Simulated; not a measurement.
**Dielectric response of HfO2 (110) films**

Wanted: ε of fluorite HfO2 (110) by finite fields on slabs, and the band edges against the vacuum where run.

Main program and level: unnamed code; plane-wave DFT, PBEsol, built-in PAW, in the first sound run; inputs show where later runs differ.

## (1) Set-up

The cell holds 12 atoms: 4 Hf and 8 O. Its edges and angles: a = 3.592 Å, b = 5.080 Å, c = 23.388 Å, α = 90.0°, β = 90.0°, γ = 90.0°. It derives from HfO2 (fluorite HfO2). Vacuum lies along c.

## (2) Relaxation, 12 atoms, units 4

The structure is relaxed first, because levels and dipoles at a surface follow the positions of the outer atoms.

The input, input.yaml:

```yaml
crystal:
  lattice:
    - [3.59210245, 0.0, 0.0]
    - [0.0, 5.08, 0.0]
    - [0.0, 0.0, 23.3881536726]
  atoms:
    - { symbol: Hf, position: [0.5, 0.5, 0.384810196] }
    - { symbol: O, position: [0.0, 0.75, 0.384810196] }
    - { symbol: O, position: [0.0, 0.25, 0.384810196] }
    - { symbol: Hf, position: [0.0, 0.0, 0.4616033987] }
    - { symbol: O, position: [0.5, 0.25, 0.4616033987] }
    - { symbol: O, position: [0.5, 0.75, 0.4616033987] }
    - { symbol: Hf, position: [0.5, 0.5, 0.5383966013] }
    - { symbol: O, position: [0.0, 0.75, 0.5383966013] }
    - { symbol: O, position: [0.0, 0.25, 0.5383966013] }
    - { symbol: Hf, position: [0.0, 0.0, 0.615189804] }
    - { symbol: O, position: [0.5, 0.25, 0.615189804] }
    - { symbol: O, position: [0.5, 0.75, 0.615189804] }
kpoints:
  mp_grid: { grid: [8, 6, 1] }
hamiltonian:
  xc: pbesol
scf:
  occupations: { method: fixed }
  convergence: { dr2_threshold: 1.0e-09 }
efield:
  axis: 3
  dipole_correction: true
  ramp_position: 0.97
  ramp_width: 0.06
relax:
  f_tol: 0.003
  max_steps: 100
output:
  write_potential: true
  write_density: true
  volumetric_format: npy
```

Started as:

```
$ dft run input.yaml --threads 4 --pin off --max-ram 16384MiB --backend cpu --events-out ev --progress --plain --runs-dir out
```

Numbers of over 12 decimals in the logs are rounded to 6 here.

The program printed:

```text
Engine: dft, aarch64-unknown-linux-gnu
Pseudopotentials: kind: paw
Pseudopotential: Hf, paw, valence charge 26, recommended cutoff 420 eV (normal), Hf.paw
Pseudopotential: O, paw, valence charge 6, recommended cutoff 420 eV (normal), O.paw
Functional definition: PBEsol
  exchange = pbesol_x
  correlation = pbesol_c
Crystal: 12 atoms, lattice volume = 426.784 Å³
Basis set: ecut = 420 eV, 8287 PW (Γ), exchange–correlation on 50×72×320 points (8 copies of the dense FFT grid, shifted against one another)
Bands: 92, of which v1, the nominal top of the filled ones, is band 76 counted from 1 (75 counted from 0)
Symmetry: 4 space group operations
k-points: 20 of 48
Non-local potential: Hf, projectors of the file, l = 0: 3, l = 1: 2, l = 2: 2, l = 3: 3
Non-local potential: O, projectors of the file, l = 0: 2, l = 1: 2, l = 2: 1
PAW form: soft (Blöchl's): semilocal exchange-correlation on the pseudo side does not see the compensation charge
PAW frozen core: Hf, regenerated for the run's functional, and the local potential with it (the file was generated under x = pbe(κ = 0.804, μ = 0.219515), c = pbe(β = 0.066725))
PAW frozen core: O, regenerated for the run's functional, and the local potential with it (the file was generated under x = pbe(κ = 0.804, μ = 0.219515), c = pbe(β = 0.066725))
PAW one-centre angular grid: Hf, 590 points (default); XC on 64 Gauss nodes
PAW one-centre angular grid: O, 110 points (default); XC on 64 Gauss nodes
Initial density: superposition of atomic densities (neutral atoms: chi_scale 0, normalization atom), corrected by the library's trained network
Initial wavefunctions: pseudopotential atomic-orbital guess
Functional: x = pbesol(κ = 0.804, μ = 0.123457), c = pbesol(β = 0.046)
SCF iter   1: F=—  HF=-66895.123141 eV  |F-HF|=—  |Δ(HF+E_count)|=         —  Δρ=8.10e-3  dr2=2.34e-1  ethr=1.77e-3  p=0.000 e·Å  D=2.75e-14 V/Å  ΔV_dip=-0.00 eV  dr2_dipole=1.07e-9  V_vac-E_F(+/−)=3.98/3.98 eV  ⟨swp⟩=4.6  Hψ=5872  notcnv=0  defer=280
efield: sawtooth ramp at fractional position 0.9700 (set: `efield.ramp_position`, or a place that a band, a saddle search or an elastic batch's reference lends), width 0.0600; the density the first Hamiltonian is built on has a dipole p = 0.000 e·Å; the dipole correction subtracts the counter field D = 2.75e-14 V/Å, which shifts the + side's vacuum level by -0.00 eV against the − side's; the planar-averaged density in the ramp window peaks in size at 7.5e-6 e/Å³
preconditioner: auto → Resta (q_TF=auto, 2.297 Å⁻¹)  ε∞=2.6  [insulator: Δε(μ)=1.632 eV  Ē_g=16.854 eV  n_scr=96 (ndim 8)  ℏωp=21.6 eV  f_vac=0.648  ε∞_Penn≈2.6  vacuum switching on, ρ_ref=2.1e-2 e/Å³]
SCF iter   2: F=—  HF=-66895.082280 eV  |F-HF|=—  |Δ(HF+E_count)|=   4.09e-2  Δρ=2.72e-3  dr2=3.64e-2  ethr=1.54e-4  p=0.000 e·Å  D=5.99e-6 V/Å  ΔV_dip=-0.00 eV  dr2_dipole=1.79e-9  V_vac-E_F(+/−)=3.89/3.89 eV  ⟨swp⟩=3.0  Hψ=3310  notcnv=0  defer=280
density mixer auto → msr1: gapped (density of states about μ 0.04 of a free-electron gas's, 96 screened modes)
SCF iter   3: F=—  HF=-66895.077487 eV  |F-HF|=—  |Δ(HF+E_count)|=   4.79e-3  Δρ=1.10e-3  dr2=5.18e-3  ethr=2.40e-5  p=-0.000 e·Å  D=-7.75e-7 V/Å  ΔV_dip=0.00 eV  dr2_dipole=7.89e-12  V_vac-E_F(+/−)=3.74/3.74 eV  ⟨swp⟩=3.0  Hψ=2932  notcnv=0  defer=280
SCF iter   4: F=—  HF=-66895.078224 eV  |F-HF|=—  |Δ(HF+E_count)|=   7.38e-4  Δρ=3.54e-4  dr2=8.31e-4  ethr=3.41e-6  p=-0.000 e·Å  D=-1.26e-6 V/Å  ΔV_dip=0.00 eV  dr2_dipole=5.62e-13  V_vac-E_F(+/−)=3.64/3.64 eV  ⟨swp⟩=3.1  Hψ=3411  notcnv=0  defer=280
SCF iter   5: F=—  HF=-66895.078317 eV  |F-HF|=—  |Δ(HF+E_count)|=   9.30e-5  Δρ=1.12e-4  dr2=5.90e-5  ethr=5.47e-7  p=-0.000 e·Å  D=-3.87e-7 V/Å  ΔV_dip=0.00 eV  dr2_dipole=6.62e-12  V_vac-E_F(+/−)=3.58/3.58 eV  ⟨swp⟩=2.0  Hψ=3139  notcnv=0  defer=280
SCF iter   6: F=—  HF=-66895.078327 eV  |F-HF|=—  |Δ(HF+E_count)|=   9.92e-6  Δρ=5.78e-5  dr2=1.08e-5  ethr=3.88e-8  p=0.000 e·Å  D=1.14e-7 V/Å  ΔV_dip=-0.00 eV  dr2_dipole=6.32e-12  V_vac-E_F(+/−)=3.57/3.57 eV  ⟨swp⟩=2.0  Hψ=3099  notcnv=0  defer=245
SCF iter   7: F=—  HF=-66895.078121 eV  |F-HF|=—  |Δ(HF+E_count)|=   2.06e-4  Δρ=4.11e-5  dr2=6.77e-6  ethr=7.08e-9  p=-0.000 e·Å  D=-5.37e-7 V/Å  ΔV_dip=0.00 eV  dr2_dipole=1.14e-11  V_vac-E_F(+/−)=3.56/3.56 eV  ⟨swp⟩=2.0  Hψ=2974  notcnv=0  defer=191
SCF iter   8: F=—  HF=-66895.078121 eV  |F-HF|=—  |Δ(HF+E_count)|=   2.44e-7  Δρ=6.20e-6  dr2=1.21e-7  ethr=4.46e-9  p=-0.000 e·Å  D=-1.11e-7 V/Å  ΔV_dip=0.00 eV  dr2_dipole=4.61e-14  V_vac-E_F(+/−)=3.56/3.56 eV  ⟨swp⟩=2.0  Hψ=2780  notcnv=0  defer=192
SCF iter   9: F=—  HF=-66895.078121 eV  |F-HF|=—  |Δ(HF+E_count)|=   2.57e-7  Δρ=1.76e-6  dr2=1.33e-8  ethr=7.97e-11  p=-0.000 e·Å  D=-2.15e-8 V/Å  ΔV_dip=0.00 eV  dr2_dipole=1.90e-14  V_vac-E_F(+/−)=3.56/3.56 eV  ⟨swp⟩=2.5  Hψ=3194  notcnv=0  defer=192
SCF iter  10: F=-66895.078121 eV  HF=-66895.078121 eV  |F-HF|=5.38e-10  |Δ(HF+E_count)|=   1.13e-8  Δρ=4.15e-7  dr2=6.65e-10  ethr=1.00e-12  p=0.000 e·Å  D=4.94e-8 V/Å  ΔV_dip=-0.00 eV  dr2_dipole=1.92e-13  V_vac-E_F(+/−)=3.56/3.56 eV  ⟨swp⟩=7.1  Hψ=13221  notcnv=0
SCF 1 converged in 10 iterations: F = -66895.078121 eV  dr2 = 6.65e-10
  greatest PAW one-centre occupation: 0.999 electrons in one spin orbital (limit 2), on the Hf atom at site 3 (counted from 0), in its partial waves of l = 3
relax step   1: F+E_penalty+E_count = -66895.07812134 eV  Δ(F+E_penalty+E_count) = +0.000e0 eV  max|allowed force component| = 4.559e0 eV/Å  Δτ_max = 0.0000 Å  (10 SCF iters, accepted)
Initial density: handed on by an earlier stage of this run
Initial wavefunctions: those handed on with the density
iter 1 solved again at ethr=4.50e-4 eV; its pass at ethr=3.10e-3 eV (dr2=6.85e-1 eV) is discarded
SCF iter   1: F=—  HF=-66896.690443 eV  |F-HF|=—  |Δ(HF+E_count)|=         —  Δρ=9.92e-3  dr2=6.84e-1  ethr=4.50e-4  p=0.000 e·Å  D=4.94e-8 V/Å  ΔV_dip=-0.00 eV  dr2_dipole=6.30e-12  V_vac-E_F(+/−)=3.70/3.70 eV  ⟨swp⟩=1.0  Hψ=6551  notcnv=0  defer=225
efield: sawtooth ramp at fractional position 0.9700 (set: `efield.ramp_position`, or a place that a band, a saddle search or an elastic batch's reference lends), width 0.0600; the density the first Hamiltonian is built on has a dipole p = 0.000 e·Å; the dipole correction subtracts the counter field D = 4.94e-8 V/Å, which shifts the + side's vacuum level by -0.00 eV against the − side's; the planar-averaged density in the ramp window peaks in size at 4.5e-6 e/Å³
[...]
relax step   4: F+E_penalty+E_count = -66897.20483741 eV  Δ(F+E_penalty+E_count) = -1.260e-1 eV  max|allowed force component| = 1.451e-1 eV/Å  Δτ_max = 0.0971 Å  (11 SCF iters, accepted)
[...]
relax step   5: F+E_penalty+E_count = -66897.21240907 eV  Δ(F+E_penalty+E_count) = -7.572e-3 eV  max|allowed force component| = 5.912e-2 eV/Å  Δτ_max = 0.0183 Å  (10 SCF iters, accepted)
[...]
relax step   6: F+E_penalty+E_count = -66897.21260408 eV  Δ(F+E_penalty+E_count) = -1.950e-4 eV  max|allowed force component| = 9.290e-3 eV/Å  Δτ_max = 0.0019 Å  (8 SCF iters, accepted)
SCF iter   1: F=—  HF=-66897.212832 eV  |F-HF|=—  |Δ(HF+E_count)|=         —  Δρ=3.44e-5  dr2=1.30e-5  ethr=6.77e-8  p=-0.000 e·Å  D=-2.72e-8 V/Å  ΔV_dip=0.00 eV  dr2_dipole=6.77e-16  V_vac-E_F(+/−)=5.30/5.30 eV  ⟨swp⟩=2.0  Hψ=2695  notcnv=0  defer=225
efield: sawtooth ramp at fractional position 0.9700 (set: `efield.ramp_position`, or a place that a band, a saddle search or an elastic batch's reference lends), width 0.0600; the density the first Hamiltonian is built on has a dipole p = -0.000 e·Å; the dipole correction subtracts the counter field D = -2.72e-8 V/Å, which shifts the + side's vacuum level by +0.00 eV against the − side's; the planar-averaged density in the ramp window peaks in size at 6.2e-6 e/Å³
preconditioner: auto → Resta (q_TF=auto, 2.297 Å⁻¹)  ε∞=2.5  [insulator: Δε(μ)=3.331 eV  Ē_g=17.519 eV  n_scr=96 (ndim 8)  ℏωp=21.6 eV  f_vac=0.662  ε∞_Penn≈2.5  vacuum switching on, ρ_ref=2.2e-2 e/Å³]
SCF iter   2: F=—  HF=-66897.212612 eV  |F-HF|=—  |Δ(HF+E_count)|=   2.21e-4  Δρ=1.66e-5  dr2=1.30e-6  ethr=8.56e-9  p=-0.000 e·Å  D=-2.67e-8 V/Å  ΔV_dip=0.00 eV  dr2_dipole=7.45e-14  V_vac-E_F(+/−)=5.30/5.30 eV  ⟨swp⟩=2.0  Hψ=2517  notcnv=0  defer=222  κ⁻¹=1.0e0(r=1)
density mixer auto → broyden: gapped, where msr1 would fit the directions that read negative (density of states about μ 0.00 of a free-electron gas's, 96 screened modes)
SCF iter   3: F=—  HF=-66897.212611 eV  |F-HF|=—  |Δ(HF+E_count)|=   2.95e-7  Δρ=9.04e-6  dr2=3.36e-7  ethr=8.53e-10  p=-0.000 e·Å  D=-7.50e-8 V/Å  ΔV_dip=0.00 eV  dr2_dipole=2.33e-16  V_vac-E_F(+/−)=5.30/5.30 eV  ⟨swp⟩=2.0  Hψ=2857  notcnv=0  defer=222  κ⁻¹=7.1e-2(r=2)
SCF iter   4: F=—  HF=-66897.212611 eV  |F-HF|=—  |Δ(HF+E_count)|=   6.84e-8  Δρ=3.00e-6  dr2=2.72e-8  ethr=2.21e-10  p=-0.000 e·Å  D=-7.81e-8 V/Å  ΔV_dip=0.00 eV  dr2_dipole=9.79e-15  V_vac-E_F(+/−)=5.30/5.30 eV  ⟨swp⟩=2.0  Hψ=2383  notcnv=0  defer=222  κ⁻¹=4.1e-3(r=3)
SCF iter   5: F=—  HF=-66897.212611 eV  |F-HF|=—  |Δ(HF+E_count)|=   4.26e-9  Δρ=1.03e-6  dr2=2.23e-9  ethr=1.79e-11  p=-0.000 e·Å  D=-1.02e-7 V/Å  ΔV_dip=0.00 eV  dr2_dipole=3.86e-13  V_vac-E_F(+/−)=5.30/5.30 eV  ⟨swp⟩=2.0  Hψ=2963  notcnv=0  defer=222  κ⁻¹=3.1e-4(r=4)
SCF iter   6: F=-66897.212611 eV  HF=-66897.212611 eV  |F-HF|=1.02e-10  |Δ(HF+E_count)|=  6.40e-10  Δρ=3.96e-7  dr2=3.68e-10  ethr=1.00e-12  p=0.000 e·Å  D=3.04e-8 V/Å  ΔV_dip=-0.00 eV  dr2_dipole=4.91e-14  V_vac-E_F(+/−)=5.30/5.30 eV  ⟨swp⟩=9.0  Hψ=12419  notcnv=0
SCF 7 converged in 6 iterations: F = -66897.212611 eV  dr2 = 3.68e-10
relax step   7: F+E_penalty+E_count = -66897.21261129 eV  Δ(F+E_penalty+E_count) = -7.203e-6 eV  max|allowed force component| = 1.117e-3 eV/Å  Δτ_max = 0.0004 Å  (6 SCF iters, accepted)
NSCF: frozen V_eff on 20 k-points
the band table was solved once a step of the walk had ended and its energy, with any forces and stress, was formed, with the checks that follow a solve (10425 applications of the Hamiltonian). They found nothing against the state; the energy, forces and stress were not computed again (output.eigenvalues in the input reference)
WARN: The output density's exchange-correlation potential varies sharply where the density is thin. Do not read a vacuum level from v_tot or v_xc, or from such a field of the output density. On a cell that repeats whose density bears no net charge and no dipole along the vacuum's axis use v_es (v_loc + v_h of the components); under efield.dipole_correction with no amplitude use v_es + v_field, which holds any externa [...]
SCF converged after 6 iterations
Stability not checked: this state was not tested for a lower state beside it, because the mixer in use, unlike msr1, does not test its closes by its own steps (another_mixer; see scf.mixing.algorithm and scf.lower_state_search)
Free energy (F): -66897.212611 eV
Harris-Foulkes:  -66897.212611 eV  (|F-HF|=1.02e-10)
Internal energy: -66897.212611 eV  (E = F + TS)
E sigma→0 (E₀):  -66897.212611 eV
Fermi energy:    1.210114 eV
Dipole field:    D = -0.000000 V/Å  (p = -0.000000 e·Å, saw-weighted, corrected)
Work function:   Φ+ = 5.3004 eV   Φ− = 5.3004 eV
Levels:          The Fermi level and band energies are counted from a zero that moves with the ramp; work functions are not
--- Per-component energies (eV) ---
  E_band       = -2056.967621
  E_kinetic    = 3081.945873
  E_local      = -248692.158493  (includes V_loc(G=0)·N_el)
  E_nonlocal   = -4563.170810
  E_hartree    = 122261.144184
  E_xc         = -1771.685578
  E_vxc        = -1809.467667  (∫ρ·V_xc dr)
  E_paw        = -28444.641648  (= ΣΔE_a)
  E_vpaw       = 5403.574891  (= ΣTr[D̂ρ^β])
  E_aug_tail   = 0.019780  (compensation charges beyond the density's cutoff)
  E_efield     = 0.000000  (sawtooth field / dipole correction)
  E_vefield    = 0.000000  (∫n·V_field dr)
  E_ewald      = 91226.047411
  E_core_change = 5.286670  (= ΣΔE_core)
  E_smearing   = -0.000000  (= −TS)
  E_closure    = -0.000000  (closes the sum)
  Σ components = -66897.212611   (vs F -66897.212611, Δ=0.00e0)
--- Forces (eV/Å), atoms counted from 1 ---
  atom   1  Hf     0.00000000    -0.00000000    -0.00111659
  atom   2  O      0.00000000     0.00015835     0.00017789
  atom   3  O      0.00000000    -0.00015835     0.00017789
  atom   4  Hf     0.00000000     0.00000000     0.00022352
  atom   5  O      0.00000000     0.00011952     0.00055491
  atom   6  O      0.00000000    -0.00011952     0.00055491
  atom   7  Hf     0.00000000    -0.00000000    -0.00022468
  atom   8  O      0.00000000     0.00011988    -0.00055421
  atom   9  O      0.00000000    -0.00011988    -0.00055421
  atom  10  Hf     0.00000000     0.00000000     0.00111572
  atom  11  O      0.00000000     0.00015774    -0.00017705
  atom  12  O      0.00000000    -0.00015774    -0.00017705
  max |Σ_I F_I| component: 1.06e-6 eV/Å
--- Band table (eV; the first three rows and the last of 20) ---
  k-point 0: bands = [... 72 lower, 0.0101, 0.0591, 1.1433, 1.2101, 4.8164, 4.8298, 4.9426, 5.0345, ... 12 higher]
  k-point 1: bands = [... 72 lower, -0.2081, -0.1035, 0.7645, 0.8022, 4.9516, 4.9834, 5.0862, 5.1176, ... 12 higher]
  k-point 2: bands = [... 72 lower, -0.2272, -0.1173, -0.0407, -0.0221, 5.2381, 5.2559, 5.4221, 5.4967, ... 12 higher]
  k-point 19: bands = [... 72 lower, -0.1029, -0.1029, 0.1279, 0.1279, 5.5572, 5.5572, 5.7419, 5.7419, ... 12 higher]
--- Relaxed structure (7 steps of the walk, 7 accepted, 0 SCFs on fresh bases) ---
  F+E_penalty+E_count = -66897.21261129 eV   max|allowed force component| = 1.117e-3 eV/Å
  atoms:
    - { symbol: Hf, position: [0.5, 0.500000, 0.397652] }
    - { symbol: O, position: [0, 0.737584, 0.383904] }
    - { symbol: O, position: [0, 0.262416, 0.383904] }
    - { symbol: Hf, position: [0, -3.232888405072975e-18, 0.449961] }
    - { symbol: O, position: [0.5, 0.243259, 0.462167] }
    - { symbol: O, position: [0.5, 0.756741, 0.462167] }
    - { symbol: Hf, position: [0.5, 0.500000, 0.550039] }
    - { symbol: O, position: [0, 0.743259, 0.537833] }
    - { symbol: O, position: [0, 0.256741, 0.537833] }
    - { symbol: Hf, position: [0, -3.539442642859423e-18, 0.602348] }
    - { symbol: O, position: [0.5, 0.237584, 0.616096] }
    - { symbol: O, position: [0.5, 0.762416, 0.616096] }
```

Wall time 2.5 min (4 threads of Arm Neoverse V1, shared host); peak memory 1.3 GiB; 9.9 min of CPU time.

The steps of the relaxation:

```
step  energy less that of the first step (eV)  largest force component (eV/Å)
   1                                   0.0000                          4.5588
   2                                  -1.5006                          2.2409
   3                                  -2.0007                          1.1667
   4                                  -2.1267                          0.1451
   5                                  -2.1343                          0.0591
   6                                  -2.1345                          0.0093
   7                                  -2.1345                          0.0011
```

Forces are held to the 4 operations that the run works with; a distortion that breaks them can't arise in this run.

The atoms that moved most (Å):

```csv
atom,dx,dy,dz,length
Hf1,0.000,0.000,0.300,0.300
Hf10,0.000,0.000,-0.300,0.300
Hf7,0.000,0.000,0.272,0.272
Hf4,0.000,0.000,-0.272,0.272
O2,0.000,-0.063,-0.021,0.067
O3,0.000,0.063,-0.021,0.067
O11,0.000,-0.063,0.021,0.067
O12,0.000,0.063,0.021,0.067
```

Final coordinates:

```cif
data_structure
_symmetry_space_group_name_H-M 'P 1'
_symmetry_Int_Tables_number 1
_cell_length_a 3.5921
_cell_length_b 5.0800
_cell_length_c 23.3882
_cell_angle_alpha 90.000
_cell_angle_beta 90.000
_cell_angle_gamma 90.000
_cell_volume 426.78
loop_
_atom_site_label
_atom_site_type_symbol
_atom_site_fract_x
_atom_site_fract_y
_atom_site_fract_z
_atom_site_occupancy
Hf1 Hf 0.50000 0.50000 0.39765 1
O2 O 0.00000 0.73758 0.38390 1
O3 O 0.00000 0.26242 0.38390 1
Hf4 Hf 0.00000 0.00000 0.44996 1
O5 O 0.50000 0.24326 0.46217 1
O6 O 0.50000 0.75674 0.46217 1
Hf7 Hf 0.50000 0.50000 0.55004 1
O8 O 0.00000 0.74326 0.53783 1
O9 O 0.00000 0.25674 0.53783 1
Hf10 Hf 0.00000 0.00000 0.60235 1
O11 O 0.50000 0.23758 0.61610 1
O12 O 0.50000 0.76242 0.61610 1
```

This step gave:

```yaml
gap_on_the_k_mesh: 3.331 eV
dipole_along_the_normal: -4.09e-7 e·Å
ionisation_energy_upper_face: 5.300 eV
electron_affinity_upper_face: 1.969 eV
```

Running mean over 1.796 Å of the planar mean; the ramp of the sawtooth is left out. The electron's electrostatic potential energy less the highest filled level by z:

| z (Å) | electron's electrostatic potential energy less the highest filled level (eV) |
| --- | --- |
| 3.0 | 5.30 |
| 3.5 | 5.30 |
| 4.0 | 5.30 |
| 4.5 | 5.30 |
| 5.0 | 5.30 |
| 5.5 | 5.30 |
| 6.0 | 5.29 |
| 6.5 | 5.27 |
| 7.0 | 5.16 |
| 7.5 | 4.54 |
| 8.0 | 1.78 |
| 8.5 | -2.34 |
| 9.0 | -5.60 |
| 9.5 | -7.91 |
| 10.0 | -8.54 |
| 10.5 | -7.61 |
| 11.0 | -5.44 |
| 11.5 | -4.09 |
| 12.0 | -4.25 |
| 12.5 | -5.93 |
| 13.0 | -7.97 |
| 13.5 | -8.53 |
| 14.0 | -7.52 |
| 14.5 | -4.94 |
| 15.0 | -1.45 |
| 15.5 | 2.64 |
| 16.0 | 4.79 |
| 16.5 | 5.20 |
| 17.0 | 5.28 |
| 17.5 | 5.30 |
| 18.0 | 5.30 |
| 18.5 | 5.30 |
| 19.0 | 5.30 |
| 19.5 | 5.30 |
| 20.0 | 5.30 |

The relaxation took 7 steps and lowered the energy by 2.1 eV; the largest force on the free atoms ends at 0.0011 eV/Å.

The gap is 3.33 eV, with the valence edge 5.30 eV and the conduction edge 1.97 eV under the upper vacuum level.

(Continued in part 2 of 7.)

[Logs are printed without paths, hosts, clocks, repeated set-up lines and the standing remarks that a program may print on its own settings, such as how far it seeks lower states.]

[Hosts, paths, dates, database ids (printed as entryN), source tags and the programs' standing remarks are cut or masked in the printed files.]

[Maps of the electrostatic potential energy from the program leave out the sawtooth potential of an applied field or a dipole correction, so their vacuum need not be flat; planar profiles and work functions include it.]
